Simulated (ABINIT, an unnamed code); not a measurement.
# AlGaAs2 (zincblende [001] superlattice) (P-4m2): one GW calculation in two programs, part 2 of 2

Aim: repeat a many-body step on AlGaAs2 (zincblende [001] superlattice) (P-4m2) in a second program.

ABINIT 10.8.3 and the unnamed code; PBEsol and many-body steps on it, plane waves. Known limits of the many-body steps: not at the basis limit; no spin-orbit coupling; coarse k mesh.

So far. Step 4 (ABINIT, norm-conserving, Godby-Needs plasmon pole): The gap on the mesh goes from 1.05 eV to 1.55 eV, a correction of +0.49 eV. Step 5 (unnamed code, norm-conserving, Godby-Needs plasmon pole): Against G0W0 in ABINIT (4×4×1 mesh, 188 bands, screening to 141.5 eV, Godby-Needs plasmon pole), the gap moves by +0.030 eV.

The structure was built from a prototype and need not be the compound's stable phase.

## (6) the unnamed code, PAW, contour deformation

This step: G0W0 on PBEsol, plane waves, PAW.

input.yaml reads:

```yaml
crystal:
  lattice:
    - [4.0120706401, 0.0, 0.0]
    - [0.0, 4.0120706401, 0.0]
    - [0.0, 0.0, 11.3078709731]
  atoms:
    - { symbol: Ga, position: [0.0, 0.0, 0.0628882635] }
    - { symbol: As, position: [0.5, 0.0, 0.1875] }
    - { symbol: Ga, position: [0.5, 0.5, 0.3121117365] }
    - { symbol: As, position: [0.0, 0.5, 0.4371866991] }
    - { symbol: Al, position: [0.0, 0.0, 0.5621633569] }
    - { symbol: As, position: [0.5, 0.0, 0.6875] }
    - { symbol: Al, position: [0.5, 0.5, 0.8128366431] }
    - { symbol: As, position: [0.0, 0.5, 0.9378133009] }
kpoints:
  mp_grid: { grid: [4, 4, 1] }
hamiltonian:
  xc: pbesol
scf:
  occupations: { method: fixed }
gw:
  n_empty_bands: 118
  ecut_chi: 141.5
  qp_bands: [v2, c2]
  qp_kpoints: [[0.0, 0.0, 0.0]]
  screening: { model: contour_deformation }
```

Command:

```console
dft run input.yaml --threads 4 --pin off --max-ram 17510MiB --backend cpu --events-out ev --progress --plain --runs-dir out
```

Numbers of over 12 decimals in the logs are rounded to 6 here.

The program printed:

```text
[...]
Crystal: 8 atoms, lattice volume = 182.020 Å³
Basis set: ecut = 420 eV, 3549 PW (Γ)
Bands: 56, of which v1, the nominal top of the filled ones, is band 46 counted from 1 (45 counted from 0)
Symmetry: 8 space group operations
[...]
k-points: 6 of 16
[...]
SCF iter   1: F=—  HF=-27790.362793 eV  |F-HF|=—  |Δ(HF+E_count)|=         —  Δρ=2.33e-3  dr2=1.78e-2  ethr=1.77e-3  ⟨swp⟩=4.7  Hψ=1073  notcnv=0  defer=42
[...]
SCF iter   7: F=-27790.354314 eV  HF=-27790.354314 eV  |F-HF|=1.37e-8  |Δ(HF+E_count)|=   5.44e-7  Δρ=5.39e-6  dr2=9.22e-8  ethr=1.09e-10  ⟨swp⟩=8.0  Hψ=1486  notcnv=0
SCF 1 converged in 7 iterations: F = -27790.354314 eV  dr2 = 9.22e-8
[...]
NSCF: frozen V_eff on 6 k-points
G₀W₀ screening: q 1/6
[... further progress lines ...]
[...]
SCF converged after 7 iterations
Free energy (F): -27790.354314 eV
[...]
Internal energy: -27790.354314 eV  (E = F + TS)
E sigma→0 (E₀):  -27790.354314 eV
Fermi energy:    7.115895 eV
[...]
--- Band table (eV; the first three rows and the last of 6) ---
  k-point 0: bands = [... 42 lower, 5.5907, 7.1129, 7.1159, 7.1159, 8.1767, 8.4336, 8.9035, 9.3823, ... 6 higher]
  k-point 1: bands = [... 42 lower, 5.8141, 5.8351, 5.9286, 6.8922, 9.0628, 9.4621, 9.6850, 10.1193, ... 6 higher]
  k-point 2: bands = [... 42 lower, 6.1327, 6.1423, 6.1484, 6.1499, 8.5237, 8.5544, 10.1442, 10.1455, ... 6 higher]
  k-point 5: bands = [... 42 lower, 4.6887, 4.6959, 4.6980, 4.6980, 8.4208, 8.4562, 8.9909, 8.9909, ... 6 higher]
--- G₀W₀: contour deformation, 6 samples at zero and on the imaginary axis and 1 off it, 16 q-points, 118 empty bands' worth ---
[...]
0    45      7.1159   -16.4730     1.7658   -14.7241  0.7538     7.1328     7.1329  root
     0    46      7.1159   -16.4730     1.7658   -14.7241  0.7538     7.1328     7.1329  root
     0    47      8.1767   -10.3311    -3.4646   -14.6526  0.7651     9.0757     9.0337  root
     0    48      8.4336    -6.2097    -3.5472   -10.1145  0.7704     8.7952     8.7912  root
```

Elapsed: 9.3 s, on 4 threads of AMD EPYC 9R45, shared host; peak memory 1.1 GiB.

Numbers from this step:

- G0W0 gap on the points computed: 1.658 eV
- starting gap on the mesh: 1.061 eV
- Z at the valence top: 0.7538
- Z at the conduction bottom: 0.7704
- k of the valence top: 0, 0, 0
- k of the conduction bottom: 0, 0, 0
- gap by the linearised equation: 1.662 eV

Against G0W0 in ABINIT (4×4×1 mesh, 188 bands, screening to 141.5 eV, Godby-Needs plasmon pole), the gap moves by +0.111 eV.

## (7) the unnamed code, norm-conserving, contour deformation

This step: G0W0 on PBEsol, plane waves, norm-conserving pseudopotentials.

input.yaml: that of step 6 with these lines changed.

```diff
@@ -18,2 +18,3 @@
   xc: pbesol
+  pseudopotentials: { kind: nc, accuracy: stringent }
 scf:
@@ -26 +27,4 @@
   screening: { model: contour_deformation }
+  pair_densities: pseudo
+basis:
+  ecutwfc: 1224.51
```

The program printed:

```text
[...]
Crystal: 8 atoms, lattice volume = 182.020 Å³
Basis set: ecut = 1224.51 eV, 17765 PW (Γ)
Bands: 84, of which v1, the nominal top of the filled ones, is band 70 counted from 1 (69 counted from 0)
Symmetry: 8 space group operations
[...]
k-points: 6 of 16
[...]
k-point 5: bands = [... 66 lower, 5.8127, 5.8205, 5.8219, 5.8219, 9.5464, 9.5821, 10.1177, 10.1177, ... 10 higher]
[...]
0    69      8.2430   -15.5383     1.7778   -13.7766  0.7537     8.2591     8.2591  root
     0    70      8.2430   -15.5383     1.7778   -13.7766  0.7537     8.2591     8.2591  root
     0    71      9.2961    -9.2681    -3.3646   -13.3162  0.7647     9.9982     9.9796  root
     0    72      9.5589    -5.5518    -3.5427    -9.3993  0.7700     9.8664     9.8636  root
[key lines of the parts left out:]
SCF converged after 9 iterations
Free energy (F): -46831.040880 eV
Fermi energy:    8.243034 eV
```

Run time: 29 s. Hardware: 4 threads; peak memory 3.2 GiB.

Numbers from this step:

```yaml
g0w0_gap_on_the_points_computed: 1.605 eV
starting_gap_on_the_mesh: 1.053 eV
k_of_the_valence_top: 0, 0, 0
k_of_the_conduction_bottom: 0, 0, 0
gap_by_the_linearised_equation: 1.607 eV
```

Against G0W0 in the unnamed code (4×4×1 mesh, 164 bands, screening to 141.5 eV, contour deformation), the gap moves by −0.054 eV.

## (8) The runs together

Times are wall times on the hardware named with each run, good to a factor of about two. A run's time includes the screening step that it read.

| run | mesh | bands | screening cutoff (eV) | DFT gap (eV) | gap on the mesh (eV) | direct (eV) | ε∞ used | time |
| --- | --- | --- | --- | --- | --- | --- | --- | --- |
| ABINIT, norm-conserving, Godby-Needs plasmon pole | 4×4×1 | 188 | 141.5 | 1.055 | 1.547 | 1.547 | 24.20 | - |
| unnamed code, norm-conserving, Godby-Needs plasmon pole | 4×4×1 | 188 | 141.5 | 1.053 | 1.577 | - | 23.85 | 20 s |
| unnamed code, PAW, contour deformation | 4×4×1 | 164 | 141.5 | 1.061 | 1.658 | - | 23.56 | 9.3 s |
| unnamed code, norm-conserving, contour deformation | 4×4×1 | 188 | 141.5 | 1.053 | 1.605 | - | 23.85 | 29 s |

## (9) Outcome

| Item | Value |
| --- | --- |
| ABINIT, norm-conserving, Godby-Needs plasmon pole | 1.547 eV |
| unnamed code, norm-conserving, Godby-Needs plasmon pole | 1.577 eV |
| unnamed code, PAW, contour deformation | 1.658 eV |
| unnamed code, norm-conserving, contour deformation | 1.605 eV |
| known limits | not at the basis limit; no spin-orbit coupling; coarse k mesh |

**Reading.** The unnamed code, norm-conserving, Godby-Needs plasmon pole lies +0.030 eV from ABINIT, norm-conserving, Godby-Needs plasmon pole; the starts differ by −0.002 eV and the shifts by +0.032 eV. The unnamed code, PAW, contour deformation lies +0.111 eV from ABINIT, norm-conserving, Godby-Needs plasmon pole; the starts differ by +0.006 eV and the shifts by +0.105 eV. The unnamed code solves the quasiparticle equation for its root while ABINIT linearises it; linearised, the unnamed code gives 1.662 eV, +0.115 eV from ABINIT. The unnamed code, norm-conserving, contour deformation lies +0.058 eV from ABINIT, norm-conserving, Godby-Needs plasmon pole; the starts differ by −0.002 eV and the shifts by +0.059 eV. Rows with PAW differ in potentials and in the treatment of core-valence exchange; only pairs with norm-conserving files and the same frequency model test the programs themselves. The unnamed code builds its density on the GW mesh itself and its time holds the whole chain; ABINIT read a density from a denser mesh. Bands and cutoff are finite, so the gap is not at the basis limit. The miss can reach some tenths of an eV and take either sign; the mesh is an error of its own. In the G0W0 runs levels were corrected at 1 k point alone, so a gap called «on the mesh» is the least over those, and an edge elsewhere would be missed. The 4×4×1 mesh is coarse for this cell (its supercell is 11 Å along the shortest edge). The RPA ε∞ on it, from the PBEsol start, is 22.11 and 24.72; such meshes misread the long-range screening, most where the gap is narrow. The many-body steps are scalar-relativistic: spin-orbit coupling is not in them.

[Paths, hosts, dates, memory and timing lines, banners, echoed tables and standing remarks are left out of the program output.]

[Logs are printed without paths, hosts, clocks, repeated set-up lines and the standing remarks that a program may print on its own settings, such as how far it seeks lower states.]

[Runs of the session that timed out or met a known fault of the program may be left out.]

[Hosts, paths, dates, database ids (printed as entryN), source tags and the programs' standing remarks are cut or masked in the printed files.]

[G0W0 gaps are taken among the corrected bands and points alone; a level outside them can change the order at an edge.]

[Where the unnamed code stands beside ABINIT at settings called matched, ABINIT's density can come from a denser mesh and the files from another edition; pairs whose starting gaps differed by over 0.03 eV were left out, so agreement reads better than it is.]
